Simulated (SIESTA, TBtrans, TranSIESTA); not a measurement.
# Transport through K chain with two Al atoms in line, part 4 of 5

Wanted: T(E) and the current-voltage curve of K chain with two Al atoms in line. The current runs along the third cell vector; the first and last atoms are layers of the leads.

SIESTA 5.4.2, TranSIESTA 5.4.2 and TBtrans 5.4.2; PBEsol, numerical atomic orbitals (DZP), PseudoDojo norm-conserving files converted to PSML; Green functions with half-infinite leads (the session's first sound run).

So far, transmission at the Fermi level: step 4 (T(E) at 0 V, case first run) 0.639; step 6 (bias 0.25 V) 0.714; step 8 (bias 0.5 V) 0.738; step 10 (bias 0.75 V) 0.351.

## 11. Transmission and current under bias, bias 1 V

Level of this step: PBEsol, numerical atomic orbitals (DZP), PseudoDojo norm-conserving files converted to PSML; open system by non-equilibrium Green functions (TBtrans).

The self-consistent run for this step, of the same form as before, is left out; it ended after 51 cycles with 0.18 electron out of balance. Its potential overshoots the leads' levels.

Input file TBT.fdf:

```
TS.Voltage 1.0 eV
%block TBT.k
  1 0 0 0.0
  0 1 0 0.0
  0 0 1 0.0
%endblock TBT.k
%block TBT.Contour.line
  from -2.0125 eV to 2.0125 eV
  delta 0.025 eV
  method mid-rule
%endblock TBT.Contour.line
TBT.T.Bulk true
TBT.DOS.Gf true
TBT.T.Eig 3
TBT.Elecs.Eta 0.0001 eV
TBT.DOS.A true
TBT.Current.Orb true
%include DEV.fdf
```

Started as:

```bash
$ OMP_NUM_THREADS=1 mpirun -n 4 tbtrans TBT.fdf > main.tbt1.out
```

What it wrote:

```text
[set-up: chosen lines alone; mixer, timer, moment and ruler lines and repeats of a warning are left out throughout]
                           *  WELCOME TO TBtrans  *
reinit: Reading from file TBT.fdf
reinit: System Label: DEV
tbt: Number of transport k-points = 1
tbt: Electronic temperature (reference)             =  300.0000 K
tbt: Voltage                                        =    1.0000 Volts
tbt:           >> Electrodes <<
tbt: >> Left
tbt:   Chemical shift                               =    0.500000 eV
tbt:   Electronic temperature                       =  300.000000 K
[...]
tbt:   Chemical shift                               =   -0.500000 eV
tbt:   Electronic temperature                       =  300.000000 K
tbt:   Electrode self-energy imaginary Eta          =  0.1000E-03 eV
ts:              >> TBtrans contour <<
 Left principal cell is perfect!
 Right principal cell is perfect!
Region (6): [A]-device
  [ 3 -- 8 ]
  [ 1 -- 2 ]
  [ 3 -- 4 ]
  [ 9 -- 10 ]
  [ 7 -- 8 ]
Region (4): [TRI] device region
tbt: [memory] sum of electrode and sparse: 235.984 kB
tbt: Estimated file size of DEV.TBT.nc: 2.021 MB
[...]
Currents (ensure entire Fermi function window):
Left -> Right, V [V] / I [A]:  1.00000     V / 0.524317E-05 A
Left -> Right, V [V] / P [W]:  1.00000     V / -.128571E-05 W
```

Run time: 0.66 s. Hardware: 4 MPI ranks of Arm Neoverse V2, shared host; peak memory 0.2 GiB.

One spin; bias 1 V; set to 0 where a lead has no channel. Table of transmission by energy, zero at the mean Fermi level:

energy (eV), transmission and a bar:
```
   -2.000      0.000 
   -1.800      0.000 
   -1.600      0.000 
   -1.400      0.000 
   -1.200      0.000 
   -1.000      0.000 
   -0.800      0.000 
   -0.600      0.000 
   -0.400      0.000 
   -0.200      0.000 
    0.000      0.133 ############
    0.200      0.220 ####################
    0.400      0.318 #############################
    0.475      0.328 ##############################
    0.600      0.291 ###########################
    0.800      0.183 #################
    1.000      0.091 ########
    1.200      0.000 
    1.400      0.000 
    1.600      0.184 #################
    1.625      0.184 #################
    1.800      0.144 #############
    2.000      0.099 #########
```

The current is 10.5 μA for both spins, so I/V is 0.135 G0. TBtrans prints one spin, half of that. It rests on the potential of the step before, which overshoots the leads' levels, so it shares that doubt.

## 12. Transmission and current under bias, bias 1.25 V

The self-consistent run for this step, of the same form as before, is left out; it ended after 26 cycles with 0.20 electron out of balance. Its potential overshoots the leads' levels.

Edit TBT.fdf of step 11 so:

```diff
@@ -1,2 +1,2 @@
-TS.Voltage 1.0 eV
+TS.Voltage 1.25 eV
 %block TBT.k
```

Started as:

```bash
$ OMP_NUM_THREADS=1 mpirun -n 4 tbtrans TBT.fdf > main.tbt1.25.out
```

What it wrote:

```text
[set-up: chosen lines alone; mixer, timer, moment and ruler lines and repeats of a warning are left out throughout]
                           *  WELCOME TO TBtrans  *
reinit: Reading from file TBT.fdf
reinit: System Label: DEV
tbt: Number of transport k-points = 1
tbt: Electronic temperature (reference)             =  300.0000 K
tbt: Voltage                                        =    1.2500 Volts
tbt:           >> Electrodes <<
tbt: >> Left
tbt:   Chemical shift                               =    0.625000 eV
tbt:   Electronic temperature                       =  300.000000 K
[...]
tbt:   Chemical shift                               =   -0.625000 eV
tbt:   Electronic temperature                       =  300.000000 K
tbt:   Electrode self-energy imaginary Eta          =  0.1000E-03 eV
ts:              >> TBtrans contour <<
 Left principal cell is perfect!
 Right principal cell is perfect!
Region (6): [A]-device
  [ 3 -- 8 ]
  [ 1 -- 2 ]
  [ 3 -- 4 ]
  [ 9 -- 10 ]
  [ 7 -- 8 ]
Region (4): [TRI] device region
tbt: [memory] sum of electrode and sparse: 235.984 kB
tbt: Estimated file size of DEV.TBT.nc: 2.021 MB
[...]
Currents (ensure entire Fermi function window):
Left -> Right, V [V] / I [A]:  1.25000     V / 0.581753E-05 A
Left -> Right, V [V] / P [W]:  1.25000     V / -.157566E-05 W
```

Elapsed: 0.66 s, on 4 MPI ranks; peak memory 0.2 GiB.

One spin; bias 1.25 V; set to 0 where a lead has no channel. Table of transmission by energy, zero at the mean Fermi level:

```
energy (eV)  transmission
     -2.000             0
     -1.900             0
     -1.800             0
     -1.700             0
     -1.600             0
     -1.500             0
     -1.400             0
     -1.300             0
     -1.200             0
     -1.100             0
     -1.000             0
     -0.900             0
     -0.800             0
     -0.700             0
     -0.600             0
     -0.500             0
     -0.400             0
     -0.300             0
     -0.200             0
     -0.100             0
      0.000        0.0450
      0.100         0.131
      0.200         0.224
      0.300         0.317
      0.375         0.346
      0.400         0.343
      0.500         0.290
      0.600         0.218
      0.700         0.158
      0.800         0.112
      0.900        0.0686
      1.000        4.9e-5
      1.100        2.1e-5
      1.200        2.7e-5
      1.300        3.5e-5
      1.400        1.1e-4
      1.500         0.182
      1.600         0.162
      1.700         0.151
      1.800         0.145
      1.900         0.144
      2.000         0.143
```

The current is 11.6 μA for both spins, so I/V is 0.120 G0. TBtrans prints one spin, half of that. It rests on the potential of the step before, which overshoots the leads' levels, so it shares that doubt.

## 13. Self-consistent junction under bias, bias 1.5 V

This step: PBEsol, numerical atomic orbitals (DZP), PseudoDojo norm-conserving files converted to PSML; open system by non-equilibrium Green functions (TranSIESTA 5.4.2).

The bias moves on to 1.5 V from the last converged density.

Input file DEV.fdf:

```
SystemLabel DEV
NumberOfAtoms 10
NumberOfSpecies 2
%block ChemicalSpeciesLabel
  1 19 K
  2 13 Al
%endblock ChemicalSpeciesLabel
LatticeConstant 1.0 Ang
%block LatticeVectors
  9.000000 0.000000 0.000000
  0.000000 9.000000 0.000000
  0.000000 0.000000 37.457800
%endblock LatticeVectors
AtomicCoordinatesFormat Ang
%block AtomicCoordinatesAndAtomicSpecies
  4.500000 4.500000 2.050000 1
  4.500000 4.500000 6.150000 1
  4.500000 4.500000 10.250000 1
  4.500000 4.500000 14.350000 1
  4.500000 4.500000 17.528900 2
  4.500000 4.500000 19.928900 2
  4.500000 4.500000 23.107800 1
  4.500000 4.500000 27.207800 1
  4.500000 4.500000 31.307800 1
  4.500000 4.500000 35.407800 1
%endblock AtomicCoordinatesAndAtomicSpecies
XC.Functional GGA
XC.Authors PBEsol
PAO.BasisSize DZP
PAO.EnergyShift 0.01 Ry
PAO.SplitNorm 0.15
Mesh.Cutoff 300 Ry
ElectronicTemperature 300 K
Spin non-polarized
MaxSCFIterations 120
SCF.MustConverge true
SCF.DM.Tolerance 0.002
SCF.H.Tolerance 0.03 eV
TS.SCF.DM.Tolerance 0.0001
TS.SCF.H.Tolerance 3.675e-04 Ry
SCF.Mixer.Method Pulay
SCF.Mixer.Weight 0.1
SCF.Mixer.History 4
WriteMullikenPop 1
%block kgrid.MonkhorstPack
  1 0 0 0.0
  0 1 0 0.0
  0 0 5 0.0
%endblock kgrid.MonkhorstPack
%block TS.Elecs
  Left
  Right
%endblock TS.Elecs
%block TS.Elec.Left
  HS ELEC.TSHS
  DM-init bulk
  chemical-potential Left
  semi-inf-direction -A3
  electrode-position 1
  bulk true
  Eta 0.0001 eV
  Out-of-core true
  tbt.Out-of-core false
%endblock TS.Elec.Left
%block TS.Elec.Right
  HS ELEC.TSHS
  DM-init bulk
  chemical-potential Right
  semi-inf-direction +A3
  electrode-position end -1
  bulk true
  Eta 0.0001 eV
  Out-of-core true
  tbt.Out-of-core false
%endblock TS.Elec.Right
%block TS.ChemPots
  Left
  Right
%endblock TS.ChemPots
%block TS.ChemPot.Left
  mu V/2
  contour.eq
    begin
      C-Left
      T-Left
    end
%endblock TS.ChemPot.Left
%block TS.Contour.C-Left
  part circle
  from -60.0 eV + V/2 to -10 kT + V/2
  points 40
  method g-legendre
%endblock TS.Contour.C-Left
%block TS.Contour.T-Left
  part tail
  from prev to inf
  points 10
  method g-fermi
%endblock TS.Contour.T-Left
%block TS.ChemPot.Right
  mu -V/2
  contour.eq
    begin
      C-Right
      T-Right
    end
%endblock TS.ChemPot.Right
%block TS.Contour.C-Right
  part circle
  from -60.0 eV - V/2 to -10 kT - V/2
  points 40
  method g-legendre
%endblock TS.Contour.C-Right
%block TS.Contour.T-Right
  part tail
  from prev to inf
  points 10
  method g-fermi
%endblock TS.Contour.T-Right
TS.Elecs.Neglect.Principal true
TS.Contours.Eq.Pole 2.5 eV
%block TS.Contours.nEq
  neq
%endblock TS.Contours.nEq
%block TS.Contour.nEq.neq
  part line
  from -|V|/2 - 5 kT to |V|/2 + 5 kT
  delta 0.02 eV
  method mid-rule
%endblock TS.Contour.nEq.neq
SaveElectrostaticPotential true
DM.UseSaveDM true
SolutionMethod transiesta
TS.Voltage 1.5 eV
TS.SCF.dQ.Converge false
TS.Contours.nEq.Eta 0.005 eV
```

Started as:

```bash
$ OMP_NUM_THREADS=1 mpirun -n 4 siesta DEV.fdf > main.scf1.5.out
```

What it wrote:

```text
[...]
initatomlists: Number of atoms, orbitals, and projectors:     10    98   180
siesta: k-grid: Number of k-points = 3
ts: Voltage                                         =    1.5000 Volts
Attempting to read DM, EDM from TSDE file... Succeeded...
InitMesh: MESH = 96 x 96 x 400 = 3686400
[...]
iscf     Eharris(eV)        E_KS(eV)     FreeEng(eV)     dDmax    Ef(eV) dHmax(eV)
[...]
ts-scf:   38    -8217.721774    -8217.724428    -8217.724428  0.000600 -2.353360  0.005359
ts-q:    41.639    17.723     0.224    17.723     0.264 -0.151E+00
[...]
ts-q:    41.639    17.723     0.224    17.723     0.264 -0.150E+00
ts-scf:   41    -8217.725194    -8217.724802    -8217.724802  0.000038 -2.353360  0.001107
[...]
SCF Convergence by DM+H criterion
max |DM_out - DM_in|         :     0.0000381845
max |H_out - H_in|      (eV) :     0.0011066235
     Q(TS) - Q(dev)          :    -0.1503977927
SCF cycle converged after 41 iterations
Total charge                  [Q]  :     77.84960
Excess charge                [dQ]  : -1.50398E-01
siesta:         Total =   -6638.288632
siesta:         Fermi =      -2.353360
dhscf: Vacuum level (max, mean) =    0.686272   -0.236318 eV
Job completed
```

It took 47 s on 4 MPI ranks; peak memory 1.3 GiB.

Electrostatic, mean over the points within 1.5 Å of the atoms' projections. Potential energy less that at 0 V, bias 1.5 V against z:

z (Å), potential energy less that at 0 V, bias 1.5 V (eV) and a bar from the least value:
```
        0       0.75 ##############################
        1       0.71 #############################
        2       0.66 #############################
        3       0.60 ############################
        4       0.55 ###########################
        5       0.51 ##########################
        6       0.52 ##########################
        7       0.56 ###########################
        8       0.08 ####################
        9      -0.76 #######
       10      -1.20 
       11      -1.10 ##
       12      -0.34 #############
       13       0.32 #######################
       14       0.20 ######################
       15      -0.25 ###############
       16      -0.59 #########
       17      -0.68 ########
       18      -0.87 #####
       19      -0.82 ######
       20      -0.83 ######
       21      -0.71 ########
       22      -0.68 ########
       23      -0.70 ########
       24      -0.73 #######
       25      -0.74 #######
       26      -0.75 #######
       27      -0.74 #######
       28      -0.75 #######
       29      -0.77 #######
       30      -0.77 #######
       31      -0.73 #######
       32      -0.69 ########
       33      -0.68 ########
       34      -0.67 ########
       35      -0.68 ########
       36      -0.70 ########
       37      -0.73 #######
```

The open region is not held to a fixed charge; it ends 0.15 electron under neutrality, which is much: levels can be shifted. The potential overshoots the leads' levels inside the junction.

## 14. Transmission and current under bias, bias 1.5 V

This step: PBEsol, numerical atomic orbitals (DZP), PseudoDojo norm-conserving files converted to PSML; open system by non-equilibrium Green functions (TBtrans 5.4.2).

Edit TBT.fdf of step 12 so:

```diff
@@ -1,2 +1,2 @@
-TS.Voltage 1.25 eV
+TS.Voltage 1.5 eV
 %block TBT.k
```

Started as:

```bash
$ OMP_NUM_THREADS=1 mpirun -n 4 tbtrans TBT.fdf > main.tbt1.5.out
```

What it wrote:

```text
[set-up: chosen lines alone; mixer, timer, moment and ruler lines and repeats of a warning are left out throughout]
                           *  WELCOME TO TBtrans  *
reinit: Reading from file TBT.fdf
reinit: System Label: DEV
tbt: Number of transport k-points = 1
tbt: Electronic temperature (reference)             =  300.0000 K
tbt: Voltage                                        =    1.5000 Volts
tbt:           >> Electrodes <<
tbt: >> Left
tbt:   Chemical shift                               =    0.750000 eV
tbt:   Electronic temperature                       =  300.000000 K
[...]
tbt:   Chemical shift                               =   -0.750000 eV
tbt:   Electronic temperature                       =  300.000000 K
tbt:   Electrode self-energy imaginary Eta          =  0.1000E-03 eV
ts:              >> TBtrans contour <<
 Left principal cell is perfect!
 Right principal cell is perfect!
Region (6): [A]-device
  [ 3 -- 8 ]
  [ 1 -- 2 ]
  [ 3 -- 4 ]
  [ 9 -- 10 ]
  [ 7 -- 8 ]
Region (4): [TRI] device region
tbt: [memory] sum of electrode and sparse: 235.984 kB
tbt: Estimated file size of DEV.TBT.nc: 2.021 MB
[...]
Currents (ensure entire Fermi function window):
Left -> Right, V [V] / I [A]:  1.50000     V / 0.589469E-05 A
Left -> Right, V [V] / P [W]:  1.50000     V / -.224340E-05 W
```

The job ended after 0.67 s (4 MPI ranks; peak memory 0.21 GiB).

One spin; bias 1.5 V; set to 0 where a lead has no channel. Table of transmission by energy, zero at the mean Fermi level:

energy (eV), transmission and a bar:
```
   -2.000      0.000 
   -1.800      0.000 
   -1.600      0.000 
   -1.400      0.000 
   -1.200      0.000 
   -1.000      0.000 
   -0.800      0.000 
   -0.600      0.000 
   -0.400      0.000 
   -0.200      0.000 
    0.000      0.000 
    0.200      0.344 ##########################
    0.275      0.398 ##############################
    0.400      0.295 ######################
    0.600      0.143 ###########
    0.800      0.053 ####
    1.000      0.000 
    1.200      0.000 
    1.350      0.186 ##############
    1.400      0.179 #############
    1.600      0.153 ###########
    1.800      0.158 ############
    2.000      0.187 ##############
```

The current is 11.8 μA for both spins, so I/V is 0.101 G0. TBtrans prints one spin, half of that. It rests on the potential of the step before, which overshoots the leads' levels, so it shares that doubt.

## 15. The series together

Results by setting:

```csv
bias (V),"current (A, both spins)"
0.25,1.38e-5
0.5,2.87e-5
0.75,1.79e-5
1,1.05e-5
1.25,1.16e-5
1.5,1.18e-5
```

The runs together. Transmission against energy, zero at the mean Fermi level:

| energy (eV) | 0.25 | 0.5 | 0.75 | 1 | 1.25 | 1.5 |
| --- | --- | --- | --- | --- | --- | --- |
| -2.0000 | 0 | 0 | 0 | 0 | 0 | 0 |
| -1.7500 | 0 | 0 | 0 | 0 | 0 | 0 |
| -1.5000 | 0 | 0 | 0 | 0 | 0 | 0 |
| -1.2500 | 0 | 0 | 0 | 0 | 0 | 0 |
| -1.0000 | 0 | 0 | 0 | 0 | 0 | 0 |
| -0.7500 | 0 | 0 | 0 | 0 | 0 | 0 |
| -0.5000 | 0.970 | 0 | 0 | 0 | 0 | 0 |
| -0.2500 | 0.927 | 0.988 | 0.435 | 0 | 0 | 0 |
| 0.0000 | 0.714 | 0.738 | 0.351 | 0.133 | 0.0450 | 0 |
| 0.2500 | 0.480 | 0.490 | 0.312 | 0.247 | 0.274 | 0.396 |
| 0.5000 | 0.332 | 0.357 | 0.330 | 0.325 | 0.290 | 0.205 |
| 0.7500 | 0.254 | 0.284 | 0.290 | 0.209 | 0.134 | 0.0771 |
| 1.0000 | 0.208 | 0.232 | 0.190 | 0.0907 | 4.9e-5 | 1.9e-5 |
| 1.2500 | 0.160 | 0.157 | 7.9e-5 | 2.2e-5 | 2.8e-5 | 6.6e-5 |
| 1.5000 | 7.5e-5 | 3.1e-5 | 2.7e-5 | 1.2e-4 | 0.182 | 0.160 |
| 1.6250 | 1.7e-4 | 3.5e-5 | 1.9e-4 | 0.184 | 0.159 | 0.153 |
| 1.7500 | 1.98 | 0.00293 | 0.122 | 0.158 | 0.147 | 0.155 |
| 1.9000 | 1.52 | 1.98 | 0.0966 | 0.125 | 0.144 | 0.170 |
| 1.9500 | 1.31 | 1.82 | 0.691 | 0.114 | 0.143 | 0.178 |
| 2.0000 | 1.14 | 1.56 | 0.589 | 0.0990 | 0.143 | 0.187 |

## 16. The I-V curve, case first run

This step: PBEsol, numerical atomic orbitals (DZP), PseudoDojo norm-conserving files converted to PSML; open system by non-equilibrium Green functions (SIESTA post-processed).

The currents of all voltages are gathered, beside the estimate that a fixed zero-bias T(E) would give.

The current through one cell, both spins by bias:

| bias (V) | self-consistent (μA) | from the zero-bias transmission (μA) |
| --- | --- | --- |
| 0.000 | 0 | 0 |
| 0.250 | 13.8 | 12.3 |
| 0.500 | 28.7 | 24.6 |
| 0.750 | 17.9 | 36.6 |
| 1.000 | 10.5 | 48.6 |
| 1.250 | 11.6 | 59.5 |
| 1.500 | 11.8 | 63.5 |

(Part 4 of 5 ends here.)

[Logs are printed without paths, hosts, clocks, repeated set-up lines and the standing remarks that a program may print on its own settings, such as how far it seeks lower states.]

[Hosts, paths, dates, database ids (printed as entryN), source tags and the programs' standing remarks are cut or masked in the printed files.]

[The hand estimate by Mott's formula is printed only where it lies within 25 % of the full integral.]
